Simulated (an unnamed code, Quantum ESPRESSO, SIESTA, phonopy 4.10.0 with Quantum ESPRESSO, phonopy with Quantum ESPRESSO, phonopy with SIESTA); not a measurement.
# LiBeI3 (Pm-3m): what a setting does to phonons from forces

Which setting is enough for the force constants of LiBeI3 (Pm-3m)?

Main program and level: Quantum ESPRESSO 7.5; DFT LDA, plane waves, GBRV ultrasoft pseudopotentials (first level).

The structure was built from a prototype and need not be the compound's stable phase.

**1. The starting structure**

The structure is cubic, space group Pm-3m (No. 221). The conventional cell has a = 5.194 Å, b = 5.194 Å, c = 5.194 Å, α = 90.00°, β = 90.00°, γ = 90.00°. Nearest to Li lie 12 I at 3.67 Å. Nearest to Be lie 6 I at 2.60 Å. Nearest to I lie 2 Be at 2.60 Å. Farther neighbours and most contacts between anions are not listed.

**2. A first look**

A cheap run with smearing and empty bands tells whether the crystal has a gap, which sets the smearing width and the k meshes later on.

This step: DFT LDA, scalar-relativistic, plane waves, PAW; PAW set soft_1 (unnamed code).

The input, input.yaml:

```yaml
crystal:
  lattice:
    - [5.194, 0.0, 0.0]
    - [0.0, 5.194, 0.0]
    - [0.0, 0.0, 5.194]
  atoms:
    - { symbol: Li, position: [0.0, 0.0, 0.0] }
    - { symbol: Be, position: [0.5, 0.5, 0.5] }
    - { symbol: I, position: [0.5, 0.5, 0.0] }
    - { symbol: I, position: [0.5, 0.0, 0.5] }
    - { symbol: I, position: [0.0, 0.5, 0.5] }
kpoints:
  mp_grid: { grid: [4, 4, 4] }
hamiltonian:
  xc: lda
  pseudopotentials: { kind: paw, paw: { folder: soft_1 }, xc_functional: pbe }
scf:
  occupations: { method: gaussian, width: 0.1 }
output:
  forces: true
  stress: true
  eigenvalues: true
```

The run is started by

```sh
$ dft run input.yaml --threads 4 --pin off --max-ram 9216MiB --backend cpu --events-out ev --progress --plain --runs-dir out
```

Numbers of over 12 decimals in the logs are rounded to 6 here.

What it wrote:

```text
Engine: dft, x86_64-unknown-linux-gnu
Pseudopotentials: kind: paw
Pseudopotential: Li, paw, valence charge 3, recommended cutoff 420 eV (normal), soft_1/Li.paw
Pseudopotential: Be, paw, valence charge 2, recommended cutoff 420 eV (normal), soft_1/Be.paw
Pseudopotential: I, paw, valence charge 17, recommended cutoff 420 eV (normal), soft_1/I.paw
Functional definition: SPW92
  exchange = slater_x
  correlation = pw_c
Crystal: 5 atoms, lattice volume = 140.122 Å³
Basis set: ecut = 420 eV, 2777 PW (Γ)
Bands: 34, of which v1, the nominal top of the filled ones, is band 28 counted from 1 (27 counted from 0)
Symmetry: 48 space group operations
Space group: Pm-3m (ITA 221), of the structure as read, at distance tolerance 5.2e-5 Å
k-points: 10 of 64
Non-local potential: Li, projectors of the file, l = 0: 3, l = 1: 2, l = 2: 1
Non-local potential: Be, projectors of the file, l = 0: 2, l = 1: 2, l = 2: 1
[...]
--- Forces (eV/Å), atoms counted from 1 ---
  atom   1  Li    -0.00000000     0.00000000    -0.00000000
  atom   2  Be     0.00000000     0.00000000     0.00000000
  atom   3  I      0.00000000    -0.00000000     0.00000000
  atom   4  I      0.00000000    -0.00000000     0.00000000
  atom   5  I      0.00000000     0.00000000     0.00000000
  max |Σ_I F_I| component: 6.29e-29 eV/Å
--- Stress (GPa, compression-positive) ---
        1.701432       0.000000      -0.000000
        0.000000       1.701432       0.000000
        0.000000       0.000000       1.701432
  P = ⅓ Tr σ = 1.7014 GPa (17.014 kbar)
--- Band table (eV; the first three rows and the last of 10) ---
  k-point 0: bands = [... 24 lower, 4.8623, 5.2825, 5.2825, 5.2825, 5.7647, 8.6149, 11.2216, 11.2216, ... 1 higher]
  k-point 1: bands = [... 24 lower, 4.4480, 4.5854, 5.1731, 5.1731, 6.6652, 9.5200, 10.9142, 11.4491, ... 1 higher]
  k-point 2: bands = [... 24 lower, 3.9277, 4.3449, 5.1931, 5.1931, 8.6475, 8.7904, 10.4019, 11.3923, ... 1 higher]
  k-point 9: bands = [... 24 lower, 5.3271, 6.3696, 6.3696, 6.3696, 7.8407, 8.9154, 8.9154, 8.9154, ... 1 higher]
[key lines of the parts left out:]
SCF converged after 7 iterations
Free energy (F): -22359.349337 eV
Fermi energy:    6.451364 eV
```

Run time: 2 s. Hardware: 4 threads of Intel Xeon at 2.50GHz (Skylake/Cascade Lake), shared host; peak memory 0.43 GiB.

Worked out from the results:

- pressure: 1.701 GPa
- volume per atom: 28.02 Å³
- gap on the k-mesh: 0 eV

No gap opens on this mesh, so smearing is kept; the start stands at 1.7 GPa.

**3. The level's own cell, Quantum ESPRESSO LDA**

A level has its own equilibrium cell, which is sought here; levels that aren't relaxed below take the first one's cell. Plane waves with GBRV ultrasoft potentials: the basis doesn't move with the atoms and converges with the cutoff.

This step: DFT LDA, plane waves, GBRV ultrasoft pseudopotentials (Quantum ESPRESSO 7.5).

The input, relax.py:

```python
import os
import numpy as np
from ase.io import read, write
from ase.calculators.espresso import Espresso, EspressoProfile
from ase.constraints import FixSymmetry
from ase.optimize import BFGS
from ase.filters import FrechetCellFilter

def calculator(label):
    return Espresso(profile=EspressoProfile(command='mpirun -n 4 pw.x -nk 4', pseudo_dir=os.path.abspath('pseudo')), directory=label,
                    pseudopotentials={'Li': 'Li.upf', 'Be': 'Be.upf', 'I': 'I.upf'}, kpts=(8, 8, 8),
                    input_data=dict(ecutwfc=61.0, ecutrho=366.0, occupations='smearing', smearing='fd', degauss=0.00735, conv_thr=1e-10,
                                    mixing_beta=0.7, electron_maxstep=200, tprnfor=True, tstress=True, disk_io='none'))

atoms = read('POSCAR')
atoms.set_constraint(FixSymmetry(atoms, symprec=1e-3))
atoms.calc = calculator('relax')
opt = BFGS(FrechetCellFilter(atoms), trajectory='relax.traj')
if not opt.run(fmax=0.002, steps=80):
    raise RuntimeError('relaxation not converged')
print('cell', atoms.cell.cellpar().round(4), 'volume per atom', round(atoms.get_volume() / len(atoms), 4))
```

The input, POSCAR:

```
Li Be I 
 1.0000000000000000
     5.1940000000000000    0.0000000000000000    0.0000000000000000
     0.0000000000000000    5.1940000000000000    0.0000000000000000
     0.0000000000000000    0.0000000000000000    5.1940000000000000
 Li  Be  I  
   1   1   3
Direct
  0.0000000000000000  0.0000000000000000  0.0000000000000000
  0.5000000000000000  0.5000000000000000  0.5000000000000000
  0.5000000000000000  0.5000000000000000  0.0000000000000000
  0.5000000000000000  0.0000000000000000  0.5000000000000000
  0.0000000000000000  0.5000000000000000  0.5000000000000000
```

The run is started by

```sh
$ python relax.py
```

What it wrote:

```text
[clock times left out]
Step          Energy          fmax
BFGS:    0    -3217.646020        0.273364
BFGS:    1    -3217.649161        0.258892
BFGS:    2    -3217.677669        0.012695
BFGS:    3    -3217.677741        0.000485
cell [ 5.275  5.275  5.275 90.    90.    90.   ] volume per atom 29.3559
```

Hardware: 4 MPI ranks.

Relaxation path:

```csv
step,energy less that of the first step (eV),volume (Å³)
1,0.0000,140.12
2,-0.0031,140.45
3,-0.0316,146.46
4,-0.0317,146.78
```

```csv
"conventional cell, symmetrised",before,after,change
a (Å),5.194,5.275,+1.6 %
b (Å),5.194,5.275,+1.6 %
c (Å),5.194,5.275,+1.6 %
volume (Å³/atom),28.02,29.36,+4.8 %
```

Final coordinates:

```cif
data_structure
_symmetry_space_group_name_H-M 'P 1'
_symmetry_Int_Tables_number 1
_cell_length_a 5.2750
_cell_length_b 5.2750
_cell_length_c 5.2750
_cell_angle_alpha 90.000
_cell_angle_beta 90.000
_cell_angle_gamma 90.000
_cell_volume 146.78
loop_
_atom_site_label
_atom_site_type_symbol
_atom_site_fract_x
_atom_site_fract_y
_atom_site_fract_z
_atom_site_occupancy
Li1 Li 0.00000 0.00000 0.00000 1
Be2 Be 0.50000 0.50000 0.50000 1
I3 I 0.50000 0.50000 0.00000 1
I4 I 0.50000 0.00000 0.50000 1
I5 I 0.00000 0.50000 0.50000 1
```

Worked out from the results:

- volume per atom: 29.36 Å³

The cutoff is raised for this step, since the stress converges more slowly than the forces and a low one would shrink the cell.

**4. Forces on displaced atoms, Quantum ESPRESSO LDA (own cell)**

At the zone centre all cells move alike, so single atoms of the unit cell are moved, by 0.02 Å along the few directions that symmetry leaves unlike. A plane-wave run of another program serves as the yardstick of the series.

The input, forces.py:

```python
import os
import numpy as np
from ase.io import read, write
from ase.calculators.espresso import Espresso, EspressoProfile
from glob import glob

def calculator(label):
    return Espresso(profile=EspressoProfile(command='mpirun -n 4 pw.x -nk 4', pseudo_dir=os.path.abspath('pseudo')), directory=label,
                    pseudopotentials={'Li': 'Li.upf', 'Be': 'Be.upf', 'I': 'I.upf'}, kpts=(8, 8, 8),
                    input_data=dict(ecutwfc=45.0, ecutrho=270.0, occupations='smearing', smearing='fd', degauss=0.00735, conv_thr=1e-10,
                                    mixing_beta=0.7, electron_maxstep=200, tprnfor=True, tstress=False, disk_io='none'))

forces = []
for name in sorted(glob('POSCAR-*')):
    atoms = read(name, format='vasp')
    atoms.calc = calculator(name.replace('POSCAR', 'disp'))
    forces.append(atoms.get_forces())
    print(name, 'energy', round(atoms.get_potential_energy(), 6), 'eV  largest force', round(float(abs(forces[-1]).max()), 5), 'eV/A', flush=True)
np.save('forces.npy', np.array(forces))
```

The input, POSCAR:

```
Li Be I 
 1.0000000000000000
     5.2749931000000005    0.0000000000000000    0.0000000000000000
     0.0000000000000000    5.2749931000000005    0.0000000000000000
     0.0000000000000000    0.0000000000000000    5.2749931000000005
 Li  Be  I  
   1   1   3
Direct
  0.0000000000000000  0.0000000000000000  0.0000000000000000
  0.5000000000000000  0.5000000000000000  0.5000000000000000
  0.5000000000000000  0.5000000000000000  0.0000000000000000
  0.5000000000000000  0.0000000000000000  0.5000000000000000
  0.0000000000000000  0.5000000000000000  0.5000000000000000
```

The input, displace.py:

```python
import phonopy
from phonopy.interface.calculator import read_crystal_structure, write_supercells_with_displacements

cell, info = read_crystal_structure('POSCAR', interface_mode='vasp')
ph = phonopy.Phonopy(cell, supercell_matrix=[1, 1, 1], primitive_matrix='P')
ph.generate_displacements(distance=0.02)
write_supercells_with_displacements('vasp', ph.supercell, ph.supercells_with_displacements)
ph.save('phonopy_disp.yaml')
print(len(ph.supercells_with_displacements), 'displaced supercells of', len(ph.supercell), 'atoms')
```

The run is started by

```sh
$ python displace.py
$ python forces.py
```

What it wrote:

```text
POSCAR-001 energy -3217.67705 eV  largest force 0.01484 eV/A
POSCAR-002 energy -3217.677261 eV  largest force 0.03623 eV/A
POSCAR-003 energy -3217.676663 eV  largest force 0.03496 eV/A
```

The largest force components lie between 0.015 and 0.036 eV/Å. The forces are taken at 45 Ry, well under the cutoff of the relaxation, so they carry a larger basis error.

**5. Force constants by phonopy, Quantum ESPRESSO LDA (own cell)**

Forces over shifts give the constants, symmetry fills in the rest, and the drift of the forces is removed so that the acoustic modes vanish at Γ.

The input, phonons.py:

```python
import numpy as np
import phonopy

ph = phonopy.load('phonopy_disp.yaml', produce_fc=False, is_nac=False)
f = np.load('forces.npy')
ph.forces = f - f.mean(axis=1, keepdims=True)
ph.produce_force_constants()
ph.symmetrize_force_constants()
ph.run_qpoints([[0, 0, 0]])
print('THz', np.round(ph.qpoints.frequencies[0], 3))
ph.set_irreps([0, 0, 0], degeneracy_tolerance=0.05)
ph.show_irreps()
```

The run is started by

```sh
$ python phonons.py
```

What it wrote:

```text
THz [-7.115 -7.115 -7.115 -5.18  -5.18  -5.18  -0.789 -0.789 -0.789 -0.
  0.     0.     2.888  2.888  2.888]

-------------------------------
  Irreducible representations
-------------------------------
q-point: [0. 0. 0.]
Point group: m-3m
Point group at q-point: m-3m

Original rotation matrices:

     1         2         3         4         5         6
 --------  --------  --------  --------  --------  --------
  1  0  0  -1  0  0   0 -1  0   0  1  0  -1  0  0   1  0  0
  0  1  0   0 -1  0   1  0  0  -1  0  0   0 -1  0   0  1  0
  0  0  1   0  0 -1   0  0  1   0  0 -1   0  0  1   0  0 -1

     7         8         9        10        11        12
 --------  --------  --------  --------  --------  --------
  0  1  0   0 -1  0   1  0  0  -1  0  0   0 -1  0   0  1  0
 -1  0  0   1  0  0   0 -1  0   0  1  0  -1  0  0   1  0  0
  0  0  1   0  0 -1   0  0 -1   0  0  1   0  0 -1   0  0  1

    13        14        15        16        17        18
 --------  --------  --------  --------  --------  --------
 -1  0  0   1  0  0   0  1  0   0 -1  0   0  0  1   0  0 -1
  0  1  0   0 -1  0   1  0  0  -1  0  0   1  0  0  -1  0  0
  0  0 -1   0  0  1   0  0 -1   0  0  1   0  1  0   0 -1  0

    19        20        21        22        23        24
 --------  --------  --------  --------  --------  --------
  0  0  1   0  0 -1   0  0  1   0  0 -1   0  0  1   0  0 -1
  0 -1  0   0  1  0  -1  0  0   1  0  0   0  1  0   0 -1  0
  1  0  0  -1  0  0   0 -1  0   0  1  0  -1  0  0   1  0  0

    25        26        27        28        29        30
 --------  --------  --------  --------  --------  --------
  0  0 -1   0  0  1   0  0 -1   0  0  1   0  0 -1   0  0  1
  1  0  0  -1  0  0   0 -1  0   0  1  0  -1  0  0   1  0  0
  0 -1  0   0  1  0  -1  0  0   1  0  0   0  1  0   0 -1  0

    31        32        33        34        35        36
 --------  --------  --------  --------  --------  --------
  0  0 -1   0  0  1   0  1  0   0 -1  0   1  0  0  -1  0  0
[...]
37        38        39        40        41        42
 --------  --------  --------  --------  --------  --------
[...]
43        44        45        46        47        48
 --------  --------  --------  --------  --------  --------
[...]
Transformation matrix:

 1.000  0.000  0.000
 0.000  1.000  0.000
 0.000  0.000  1.000

Rotation matrices after transformation matrix:

     E         i        C4        S4       C4^2       sgh
 --------  --------  --------  --------  --------  --------
[...]
C4        S4       C4^2       sgh       C2        sgd
 --------  --------  --------  --------  --------  --------
[...]
C4^2       sgh       C2        sgd       C3        S6
 --------  --------  --------  --------  --------  --------
[...]
C2        sgd       C3        S6        C4        S4
 --------  --------  --------  --------  --------  --------
[...]
C3        S6        C2        sgd       C3        S6
 --------  --------  --------  --------  --------  --------
[...]
C4        S4        C3        S6        C4        S4
 --------  --------  --------  --------  --------  --------
[...]
0  1  0   0 -1  0   0  0  1   0  0 -1   0  0  1   0  0 -1
  1  0  0  -1  0  0   1  0  0  -1  0  0   0 -1  0   0  1  0

    C3        S6        C2        sgd       C3        S6
 --------  --------  --------  --------  --------  --------
  0 -1  0   0  1  0  -1  0  0   1  0  0   0 -1  0   0  1  0
  0  0  1   0  0 -1   0  0  1   0  0 -1   0  0 -1   0  0  1
 -1  0  0   1  0  0   0  1  0   0 -1  0   1  0  0  -1  0  0

    C2        sgd       C3        S6        C4        S4
 --------  --------  --------  --------  --------  --------
 -1  0  0   1  0  0   0  1  0   0 -1  0   1  0  0  -1  0  0
  0  0 -1   0  0  1   0  0 -1   0  0  1   0  0 -1   0  0  1
  0 -1  0   0  1  0  -1  0  0   1  0  0   0  1  0   0 -1  0

Character table:

  1 (  -7.115): T1u
    ( 3,   0.0) ( 3, 180.0) ( 1,   0.0) ( 1, 180.0) ( 1, 180.0) ( 1,   0.0)
    ( 1,   0.0) ( 1, 180.0) ( 1, 180.0) ( 1,   0.0) ( 1, 180.0) ( 1,   0.0)
    ( 1, 180.0) ( 1,   0.0) ( 1, 180.0) ( 1,   0.0) ( 0,   0.0) ( 0,   0.0)
    ( 1, 180.0) ( 1,   0.0) ( 0,   0.0) ( 0,   0.0) ( 1,   0.0) ( 1, 180.0)
    ( 0,   0.0) ( 0,   0.0) ( 1, 180.0) ( 1,   0.0) ( 0,   0.0) ( 0,   0.0)
    ( 1,   0.0) ( 1, 180.0) ( 0,   0.0) ( 0,   0.0) ( 1,   0.0) ( 1, 180.0)
    ( 0,   0.0) ( 0,   0.0) ( 1, 180.0) ( 1,   0.0) ( 0,   0.0) ( 0,   0.0)
    ( 1, 180.0) ( 1,   0.0) ( 0,   0.0) ( 0,   0.0) ( 1,   0.0) ( 1, 180.0)

  4 (  -5.180): T1u
    ( 3,   0.0) ( 3, 180.0) ( 1,   0.0) ( 1, 180.0) ( 1, 180.0) ( 1,   0.0)
    ( 1,   0.0) ( 1, 180.0) ( 1, 180.0) ( 1,   0.0) ( 1, 180.0) ( 1,   0.0)
    ( 1, 180.0) ( 1,   0.0) ( 1, 180.0) ( 1,   0.0) ( 0,   0.0) ( 0,   0.0)
    ( 1, 180.0) ( 1,   0.0) ( 0,   0.0) ( 0,   0.0) ( 1,   0.0) ( 1, 180.0)
    ( 0,   0.0) ( 0,   0.0) ( 1, 180.0) ( 1,   0.0) ( 0,   0.0) ( 0,   0.0)
    ( 1,   0.0) ( 1, 180.0) ( 0,   0.0) ( 0,   0.0) ( 1,   0.0) ( 1, 180.0)
    ( 0,   0.0) ( 0,   0.0) ( 1, 180.0) ( 1,   0.0) ( 0,   0.0) ( 0,   0.0)
    ( 1, 180.0) ( 1,   0.0) ( 0,   0.0) ( 0,   0.0) ( 1,   0.0) ( 1, 180.0)

  7 (  -0.789): T2u
[...]
10 (  -0.000): T1u
[...]
13 (   2.888): T1u
    ( 3,   0.0) ( 3, 180.0) ( 1,   0.0) ( 1, 180.0) ( 1, 180.0) ( 1,   0.0)
    ( 1,   0.0) ( 1, 180.0) ( 1, 180.0) ( 1,   0.0) ( 1, 180.0) ( 1,   0.0)
    ( 1, 180.0) ( 1,   0.0) ( 1, 180.0) ( 1,   0.0) ( 0,   0.0) ( 0,   0.0)
    ( 1, 180.0) ( 1,   0.0) ( 0,   0.0) ( 0,   0.0) ( 1,   0.0) ( 1, 180.0)
    ( 0,   0.0) ( 0,   0.0) ( 1, 180.0) ( 1,   0.0) ( 0,   0.0) ( 0,   0.0)
    ( 1,   0.0) ( 1, 180.0) ( 0,   0.0) ( 0,   0.0) ( 1,   0.0) ( 1, 180.0)
    ( 0,   0.0) ( 0,   0.0) ( 1, 180.0) ( 1,   0.0) ( 0,   0.0) ( 0,   0.0)
    ( 1, 180.0) ( 1,   0.0) ( 0,   0.0) ( 0,   0.0) ( 1,   0.0) ( 1, 180.0)
```

Numbers from this step:

```yaml
highest_optical_zone_centre_mode_no_lo_to_term: 96.32 cm⁻¹
lowest_optical_zone_centre_mode: -237.3 cm⁻¹
```

No LO-TO term; unit eigenvectors of the mass-weighted matrix. Modes at Γ, with each element's share of the kinetic energy (negative means imaginary):

```csv
mode,frequency (cm⁻¹),symmetry,Li %,Be %,I %
1,-237.3,T1u,1,96,3
2,-237.3,T1u,1,96,3
3,-237.3,T1u,1,96,3
4,-172.8,T1u,96,1,3
5,-172.8,T1u,96,1,3
6,-172.8,T1u,96,1,3
7,-26.3,T2u,0,0,100
8,-26.3,T2u,0,0,100
9,-26.3,T2u,0,0,100
10,0.0,T1u,2,2,96
11,0.0,T1u,2,2,96
12,0.0,T1u,2,2,96
13,96.3,T1u,1,0,99
14,96.3,T1u,1,0,99
15,96.3,T1u,1,0,99
```

Displacements in mode 2 (-237.3 cm⁻¹), the largest set to 1:
```
Li1  0.00  0.03  0.12
Be2  0.00  0.29  1.00
I3   0.00 -0.01 -0.03
I4   0.00 -0.01 -0.02
I5   0.00 -0.01 -0.02
```

Displacements in mode 8 (-26.3 cm⁻¹), the largest set to 1:
```
Li1  0.00  0.00  0.00
Be2  0.00  0.00  0.00
I3  -0.20  0.25  0.00
I4   0.20  0.00  1.00
I5   0.00 -0.25 -1.00
```

The lowest optical mode at Γ is imaginary, 237i cm⁻¹.

**6. Displaced cells, cutoff 600 Ry**

The cutoff sets the plane-wave basis or, with atomic orbitals, the real-space grid on which the energy ripples as atoms move; second derivatives magnify both errors, so it is scanned. Strictly confined atomic orbitals (SZP) keep the basis small; forces then carry an error of the basis and a ripple from the real-space grid.

This step: DFT LDA, numerical atomic orbitals (SZP), PseudoDojo norm-conserving pseudopotentials converted to PSML (SIESTA 5.4.2).

The input, forces.py:

```python
import os
import numpy as np
from ase.io import read, write
from ase.units import Rydberg
from ase.calculators.siesta import Siesta
from ase.calculators.siesta.parameters import Species
from glob import glob

def calculator(label):
    return Siesta(label='siesta', directory=label, command='mpirun -n 4 siesta < PREFIX.fdf > PREFIX.out', xc='PW92', basis_set='SZP',
                  energy_shift=0.005 * Rydberg, mesh_cutoff=600 * Rydberg, spin='non-polarized', pseudo_path=os.path.abspath('pseudo'), symlink_pseudos=True,
                  species=[Species(symbol=e, basis_set='SZP', pseudopotential=e + '.psml') for e in ['Li', 'Be', 'I']],
                  fdf_arguments={'kgrid.MonkhorstPack': ['8 0 0 0.0', '0 8 0 0.0', '0 0 8 0.0'], 'SCF.DM.Tolerance': 1e-6, 'MaxSCFIterations': 200, 'SCF.MustConverge': True,
                                 'ElectronicTemperature': '0.1 eV', 'SCF.Mixer.Weight': 0.2, 'SCF.Mixer.History': 8, 'Diag.ParallelOverK': True, 'PAO.Polarization.NonPerturbative': True})

forces = []
for name in sorted(glob('POSCAR-*')):
    atoms = read(name, format='vasp')
    atoms.calc = calculator(name.replace('POSCAR', 'disp'))
    forces.append(atoms.get_forces())
    print(name, 'energy', round(atoms.get_potential_energy(), 6), 'eV  largest force', round(float(abs(forces[-1]).max()), 5), 'eV/A', flush=True)
np.save('forces.npy', np.array(forces))
```

POSCAR is that of step 4.

displace.py is that of step 4.

The run is started by

```sh
$ python displace.py
$ python forces.py
```

What it wrote:

```text
POSCAR-001 energy -1631.925805 eV  largest force 0.01439 eV/A
POSCAR-002 energy -1631.925963 eV  largest force 0.02965 eV/A
POSCAR-003 energy -1631.925352 eV  largest force 0.04777 eV/A
```

The largest force components lie between 0.014 and 0.048 eV/Å.

[end of part 1 of 3]

[Host names and launcher messages were left out of these logs when they were recorded.]

[Logs are printed without paths, hosts, clocks, repeated set-up lines and the standing remarks that a program may print on its own settings, such as how far it seeks lower states.]

[Hosts, paths, dates, database ids (printed as entryN), source tags and the programs' standing remarks are cut or masked in the printed files.]
